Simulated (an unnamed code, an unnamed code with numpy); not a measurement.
## ZnO (2H polytype, cell built by hand): Seebeck coefficient, 300 K against p-type doping, fitted and tested on a withheld row

System: ZnO (2H polytype, cell built by hand), 2 Zn and 2 O in the cell, space group P6_3mc. Cell as run: a = 3.235, b = 3.235, c = 5.211 Å, angles 90.0, 90.0, 120.0°, 4 atoms. From the study “Carriers in ZnO (2H polytype, cell built by hand)”.

Method: DFT r2SCAN, scalar-relativistic, plane waves, PAW; PAW set soft_1 (unnamed code). Settings shared by all rows: cutoff 600 eV. Semilocal functionals usually give gaps that are too small, and light masses that are too light along with them. The cell was built by hand with ideal stacking and relaxed free-standing, without a substrate.

Boltzmann transport in rigid bands with a constant relaxation time, without phonon drag. Mean of the diagonal.

Results; the value marked ? is withheld:

| p-type doping (cm⁻³) | Seebeck coefficient, 300 K (μV/K) |
| --- | --- |
| 1.000e17 | 833.6 |
| 1.000e18 | 635.2 |
| 3.000e18 | ? |
| 1.000e19 | 437.3 |
| 3.000e19 | 343.9 |
| 1.000e20 | 244.6 |
| 3.000e20 | 162.2 |
| 1.000e21 | 96.7 |

Q: What Seebeck coefficient, 300 K should the row at p-type doping = 3.000e18 cm⁻³ hold? Fit a suitable law to the other rows.

**Law.** For a non-degenerate semiconductor the Seebeck coefficient moves by (k/e) ln 10 = 198 μV/K for each decade of carriers, a straight line in log10 n. Only rows with |S| over 200 μV/K (a picked bound, near the onset of degeneracy) and past any maximum of |S| are used. In symbols, S = c0 + c1 log10 n, with Seebeck coefficient, 300 K in μV/K.

**Fit.** Least squares on 5 rows: the means are 18.6954 for log10 n and 498.92 for the value; the sums about the means are Sxx = 5.76362 and Sxy = -1133.9. So c1 = Sxy/Sxx = -196.735 and c0 = 498.92 − c1 × 18.6954 = 4176.95.

```
p-type doping (cm⁻³)  log10 n  computed     fit  computed − fit
            1.000e17       17     833.6  832.45            1.15
            1.000e18       18     635.2  635.72           -0.52
            1.000e19       19     437.3  438.98           -1.68
            3.000e19   19.477     343.9  345.14           -1.24
            1.000e20       20     244.6  242.25            2.35
```

The slope is -197 μV/K a decade, 99 % of the non-degenerate 198.

**Prediction.** At p-type doping = 3.000e18 cm⁻³, log10 n = 18.477, so the law predicts 541.88 μV/K. The computed value is 540.6 μV/K, 1.28 below the prediction (0.2 % of it). The row lies between fitted rows, so this is an interpolation. The miss is about equal to the rms residual of the fit, 1.52.

Measured cost of this study's runs, whether or not they are used above (unnamed code, r2SCAN, ZnO, 4 atoms, cutoff 600 eV), all on 4 threads of Intel Xeon at 2.50GHz (Skylake/Cascade Lake), shared host:

| run | k-mesh | dense mesh | runs | wall time |
| --- | --- | --- | --- | --- |
| SCF | 6×6×4 | – | 1 | 5.3 s |
| cell relaxation | 9×9×4 | – | 2 | 21 to 39 s each |
| SCF, dense-mesh levels and bands, from a saved state | 9×9×4 | 18×18×8 | 1 | 23 s |
| SCF and states at listed k-points, from a saved state | 9×9×4 | – | 1 | 14 s |

Each time is that of one step. Some steps read the files of earlier runs, which need not all be listed here.

[Launcher and loader lines and one remark on files are left out of these logs.]

[Logs are printed without paths, hosts, clocks, repeated set-up lines and the standing remarks that a program may print on its own settings, such as how far it seeks lower states.]

[Hosts, paths, dates, database ids (printed as entryN), source tags and the programs' standing remarks are cut or masked in the printed files.]
